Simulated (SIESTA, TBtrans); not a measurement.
# Green-function transport: 21 atomic layers of CdS(001), S-terminated, between Ag(100) leads (relaxed at zero bias, lead layers held), part 2 of 2

A study of how the conductance of 21 atomic layers of CdS(001), S-terminated, between Ag(100) leads (relaxed at zero bias, lead layers held) changes with the level of theory. The current runs along the third cell vector; the first and last atoms are layers of the leads.

SIESTA 5.4.2 and TBtrans 5.4.2; PBE, numerical atomic orbitals (DZP), PseudoDojo norm-conserving files converted to PSML; other levels are named step by step (the session's first sound run).

So far, conductance (G₀): step 5 (T(E) at 0 V, case PBE, DZP, periodic) 0.00117. Also open channels of the lead: step 5 1.83.

## (6) Self-consistent junction, 0 V, case basis SZP

This step: PBE, numerical atomic orbitals (SZP), PseudoDojo norm-conserving files converted to PSML; periodic run of the junction (SIESTA 5.4.2).

Changed here: basis SZP. A smaller basis is cheaper as a rule and a larger one more complete; the conductance shows what that is worth. The electrode was run again at this level first.

File DEV.fdf:

```
SystemLabel DEV
NumberOfAtoms 47
NumberOfSpecies 3
%block ChemicalSpeciesLabel
  1 47 Ag
  2 16 S
  3 48 Cd
%endblock ChemicalSpeciesLabel
LatticeConstant 1.0 Ang
%block LatticeVectors
  4.150000 0.000000 0.000000
  0.000000 4.150000 0.000000
  0.000000 0.000000 57.986009
%endblock LatticeVectors
AtomicCoordinatesFormat Ang
%block AtomicCoordinatesAndAtomicSpecies
  0.000000 0.000000 1.037500 1
  2.075000 2.075000 1.037500 1
  2.075000 0.000000 3.112500 1
  0.000000 2.075000 3.112500 1
  0.000000 0.000000 5.187500 1
  2.075000 2.075000 5.187500 1
  2.075000 0.000000 7.262500 1
  0.000000 2.075000 7.262500 1
  -0.000000 0.000000 9.274971 1
  2.075000 2.075000 9.288353 1
  2.075000 0.000000 11.254287 1
  0.000000 2.075000 11.462591 1
  0.000000 -0.000000 13.061288 2
  2.075000 0.000000 14.568137 3
  2.075000 2.075000 16.017563 2
  0.000000 2.075000 17.489778 3
  0.000000 0.000000 18.959555 2
  2.075000 0.000000 20.454889 3
  2.075000 2.075000 21.950541 2
  0.000000 2.075000 23.452556 3
  0.000000 0.000000 24.952582 2
  2.075000 -0.000000 26.453866 3
  2.075000 2.075000 27.954999 2
  -0.000000 2.075000 29.456000 3
  -0.000000 0.000000 30.958473 2
  2.075000 -0.000000 32.458017 3
  2.075000 2.075000 33.960884 2
  0.000000 2.075000 35.456943 3
  -0.000000 0.000000 36.952208 2
  2.075000 0.000000 38.422450 3
  2.075000 2.075000 39.894498 2
  -0.000000 2.075000 41.343245 3
  0.000000 0.000000 42.849132 2
  2.075000 0.000000 44.450984 1
  -0.000000 2.075000 44.656273 1
  -0.000000 0.000000 46.640468 1
  2.075000 2.075000 46.628059 1
  2.075000 -0.000000 48.675791 1
  -0.000000 2.075000 48.674015 1
  0.000000 0.000000 50.723509 1
  2.075000 2.075000 50.723509 1
  2.075000 0.000000 52.798509 1
  0.000000 2.075000 52.798509 1
  0.000000 0.000000 54.873509 1
  2.075000 2.075000 54.873509 1
  2.075000 0.000000 56.948509 1
  0.000000 2.075000 56.948509 1
%endblock AtomicCoordinatesAndAtomicSpecies
XC.Functional GGA
XC.Authors PBE
PAO.BasisSize SZP
PAO.EnergyShift 0.01 Ry
PAO.SplitNorm 0.15
Mesh.Cutoff 300 Ry
ElectronicTemperature 300 K
Spin non-polarized
MaxSCFIterations 200
SCF.MustConverge true
SCF.DM.Tolerance 0.0001
SCF.H.Tolerance 0.001 eV
SCF.Mixer.Method Pulay
SCF.Mixer.Weight 0.05
SCF.Mixer.History 10
WriteMullikenPop 1
%block kgrid.MonkhorstPack
  6 0 0 0.0
  0 6 0 0.0
  0 0 2 0.0
%endblock kgrid.MonkhorstPack
%block TS.Elecs
  Left
  Right
%endblock TS.Elecs
%block TS.Elec.Left
  HS ELEC.TSHS
  DM-init bulk
  chemical-potential Left
  semi-inf-direction -A3
  electrode-position 1
  bulk true
  Eta 0.0001 eV
  Out-of-core true
  tbt.Out-of-core false
%endblock TS.Elec.Left
%block TS.Elec.Right
  HS ELEC.TSHS
  DM-init bulk
  chemical-potential Right
  semi-inf-direction +A3
  electrode-position end -1
  bulk true
  Eta 0.0001 eV
  Out-of-core true
  tbt.Out-of-core false
%endblock TS.Elec.Right
%block TS.ChemPots
  Left
  Right
%endblock TS.ChemPots
%block TS.ChemPot.Left
  mu V/2
  contour.eq
    begin
      C-Left
      T-Left
    end
%endblock TS.ChemPot.Left
%block TS.Contour.C-Left
  part circle
  from -130.0 eV + V/2 to -10 kT + V/2
  points 40
  method g-legendre
%endblock TS.Contour.C-Left
%block TS.Contour.T-Left
  part tail
  from prev to inf
  points 10
  method g-fermi
%endblock TS.Contour.T-Left
%block TS.ChemPot.Right
  mu -V/2
  contour.eq
    begin
      C-Right
      T-Right
    end
%endblock TS.ChemPot.Right
%block TS.Contour.C-Right
  part circle
  from -130.0 eV - V/2 to -10 kT - V/2
  points 40
  method g-legendre
%endblock TS.Contour.C-Right
%block TS.Contour.T-Right
  part tail
  from prev to inf
  points 10
  method g-fermi
%endblock TS.Contour.T-Right
TS.Elecs.Neglect.Principal true
TS.Contours.Eq.Pole 2.5 eV
%block TS.Contours.nEq
  neq
%endblock TS.Contours.nEq
%block TS.Contour.nEq.neq
  part line
  from -|V|/2 - 5 kT to |V|/2 + 5 kT
  delta 0.02 eV
  method mid-rule
%endblock TS.Contour.nEq.neq
Diag.ParallelOverK true
SaveElectrostaticPotential true
DM.UseSaveDM true
SolutionMethod diagon
TS.HS.Save true
```

Run with:

```bash
OMP_NUM_THREADS=1 mpirun -n 4 siesta DEV.fdf > szp.scf0.out
```

The job ended after 4.9 min (4 MPI ranks of Arm Neoverse V1, shared host; peak memory 1.4 GiB).

Numbers from this step:

| Property | Result |
| --- | --- |
| free energy | -160643.1874 eV |
| Fermi energy | -2.575 eV |
| orbitals | 567 |
| lead step | -0.02685 eV |

Counted from each run's Fermi level, the end layer's on-site energies lie 0.027 eV from those of the bulk electrode, a small step on average.

## (7) Transmission at zero bias, case basis SZP

This step: PBE, numerical atomic orbitals (SZP), PseudoDojo norm-conserving files converted to PSML; Hamiltonian of the periodic cell between leads' self-energies (TBtrans 5.4.2).

File TBT.fdf:

```
TS.Voltage 0 eV
TBT.HS DEV.TSHS
%block TBT.k
  8 0 0 0.0
  0 8 0 0.0
  0 0 1 0.0
%endblock TBT.k
%block TBT.Contour.line
  from -1.02 eV to 1.02 eV
  delta 0.04 eV
  method mid-rule
%endblock TBT.Contour.line
TBT.T.Bulk true
TBT.DOS.Gf true
TBT.T.Eig 3
TBT.Elecs.Eta 0.0001 eV
%include DEV.fdf
```

Run with:

```bash
OMP_NUM_THREADS=1 mpirun -n 4 tbtrans TBT.fdf > szp.tbt0.out
```

Run time: 60 s. Hardware: 4 MPI ranks; peak memory 0.2 GiB.

This step gave:

| Quantity | Value |
| --- | --- |
| transmission at the Fermi level | 6.83e-5 |
| conductance | 7.42e-5 G₀ |
| conductance per area | 3.34e10 S/m² |
| thermopower | -56.08 μV/K |

One spin. Transmission against energy, zero at the Fermi level:

| energy (eV) | transmission |
| --- | --- |
| -1.000 | 6.3e-5 |
| -0.920 | 4.1e-5 |
| -0.880 | 3.4e-5 |
| -0.800 | 2.5e-5 |
| -0.720 | 2.0e-5 |
| -0.640 | 1.7e-5 |
| -0.600 | 1.6e-5 |
| -0.520 | 1.6e-5 |
| -0.440 | 1.6e-5 |
| -0.360 | 1.7e-5 |
| -0.320 | 1.8e-5 |
| -0.240 | 2.2e-5 |
| -0.160 | 3.0e-5 |
| -0.120 | 3.5e-5 |
| -0.040 | 5.3e-5 |
| 0.000 | 6.8e-5 |
| 0.040 | 9.1e-5 |
| 0.120 | 1.8e-4 |
| 0.160 | 2.7e-4 |
| 0.240 | 7.7e-4 |
| 0.320 | 0.00336 |
| 0.360 | 0.00843 |
| 0.400 | 0.0154 |
| 0.440 | 0.0122 |
| 0.520 | 0.00565 |
| 0.600 | 0.00453 |
| 0.640 | 0.00475 |
| 0.720 | 0.00671 |
| 0.800 | 0.0120 |
| 0.880 | 0.0334 |
| 0.920 | 0.0676 |
| 1.000 | 0.0237 |

The conductance is 7.4e-5 G0, 0.063 times that of the case PBE, DZP, periodic. At the Fermi level one eigenchannel carries it, with T = 6.8e-5 (means over the transverse mesh). The thermopower is negative, since T(E) rises through the Fermi level. A single transverse k-point gives 100 % of T at the Fermi level, so the value hangs on the mesh. By hand: Mott's formula S = −(π²k²T/3e) d ln T/dE has the factor 7.33 µV/K × eV at 300 K; T(−0.05 eV) = 5.05e-5 and T(+0.05 eV) = 9.93e-5 give a slope of 6.75 per eV and S ≈ -49.5 µV/K, against -56.1 from the full integral. Per area that is a resistance of 30.0 Ω µm².

## (8) The ladder of levels

This step: transmission of one junction over levels of basis, functional and code, with cost (SIESTA post-processed).

The levels are set side by side. They share one geometry, unless a row names other leads, so they differ by the settings that each row names.

Times from shared hosts. Ladder, by row:

| level | program | T at E_F, sum over listed spins | conductance (G0) | r.m.s. of T(E) from the first row | core-minutes, all zero-bias steps |
| --- | --- | --- | --- | --- | --- |
| PBE, DZP, periodic | TBtrans | 8.82e-4 | 0.001171 | 0 | 62.61 |
| basis SZP | TBtrans | 6.83e-5 | 7.42e-5 | 0.01407 | 24.25 |

1e-10 stands for smaller values and for energies where a level's lead has no channel. Table of transmission by energy, zero at the Fermi level:

| energy (eV) | PBE, DZP, periodic | basis SZP |
| --- | --- | --- |
| -1.000 | 2.0e-4 | 6.3e-5 |
| -0.960 | 1.6e-4 | 5.0e-5 |
| -0.880 | 1.1e-4 | 3.4e-5 |
| -0.840 | 9.0e-5 | 2.9e-5 |
| -0.800 | 7.8e-5 | 2.5e-5 |
| -0.720 | 6.3e-5 | 2.0e-5 |
| -0.680 | 5.9e-5 | 1.8e-5 |
| -0.640 | 5.6e-5 | 1.7e-5 |
| -0.560 | 5.4e-5 | 1.6e-5 |
| -0.520 | 5.5e-5 | 1.6e-5 |
| -0.440 | 6.1e-5 | 1.6e-5 |
| -0.400 | 6.6e-5 | 1.6e-5 |
| -0.360 | 7.4e-5 | 1.7e-5 |
| -0.280 | 9.9e-5 | 2.0e-5 |
| -0.240 | 1.2e-4 | 2.2e-5 |
| -0.200 | 1.5e-4 | 2.5e-5 |
| -0.120 | 2.6e-4 | 3.5e-5 |
| -0.080 | 3.7e-4 | 4.3e-5 |
| -0.040 | 5.5e-4 | 5.3e-5 |
| 0.000 | 8.8e-4 | 6.8e-5 |
| 0.040 | 0.00153 | 9.1e-5 |
| 0.080 | 0.00293 | 1.2e-4 |
| 0.120 | 0.00618 | 1.8e-4 |
| 0.200 | 0.0155 | 4.4e-4 |
| 0.240 | 0.0119 | 7.7e-4 |
| 0.280 | 0.00852 | 0.00150 |
| 0.360 | 0.00602 | 0.00843 |
| 0.400 | 0.00590 | 0.0154 |
| 0.440 | 0.00629 | 0.0122 |
| 0.520 | 0.00877 | 0.00565 |
| 0.560 | 0.0110 | 0.00476 |
| 0.640 | 0.0171 | 0.00475 |
| 0.680 | 0.0283 | 0.00544 |
| 0.720 | 0.0678 | 0.00671 |
| 0.800 | 0.0273 | 0.0120 |
| 0.840 | 0.0275 | 0.0168 |
| 0.880 | 0.0331 | 0.0334 |
| 0.960 | 0.0635 | 0.0317 |
| 1.000 | 0.0717 | 0.0237 |

## (9) What came out

| Quantity | Value |
| --- | --- |
| conductance, PBE, DZP, periodic | 0.00117 G₀ |
| conductance, basis SZP | 7.4e-5 G₀ |
| largest force component left on a free atom in the relaxation shown, at its settings | 0.0798 eV/Å |

What this shows: The conductance is 0.00117 G0 by PBE, DZP, periodic and spans 7.4e-5 (basis SZP) to 0.00117 G0 (PBE, DZP, periodic) over the 2 levels of the ladder counted here; side tests aren't counted. So the choice decides the result. In the case PBE, DZP, periodic the junction passes 0.064 % of what the lead's channels allow, which is tunnelling. Among rungs that give a conductance the cost spans 24 to 63 core-minutes on shared hosts, where costs within about 30 % count as alike and the number of cycles enters too; no other level comes within 10 % of the conductance by PBE, DZP, periodic. The transverse mesh and the energy step were not refined, so the conductance is not shown to be converged. The barrier is strained to the lead's lattice, with one termination and registry; semilocal functionals give it too small a gap. Of the session's 8 records, 1 is not shown: repeated electrode runs and relaxations, cycles of the same form as earlier ones, some side tests of settings, or summaries that rest on unsound runs.

[Logs are printed without paths, hosts, clocks, repeated set-up lines and the standing remarks that a program may print on its own settings, such as how far it seeks lower states.]

[Hosts, paths, dates, database ids (printed as entryN), source tags and the programs' standing remarks are cut or masked in the printed files.]
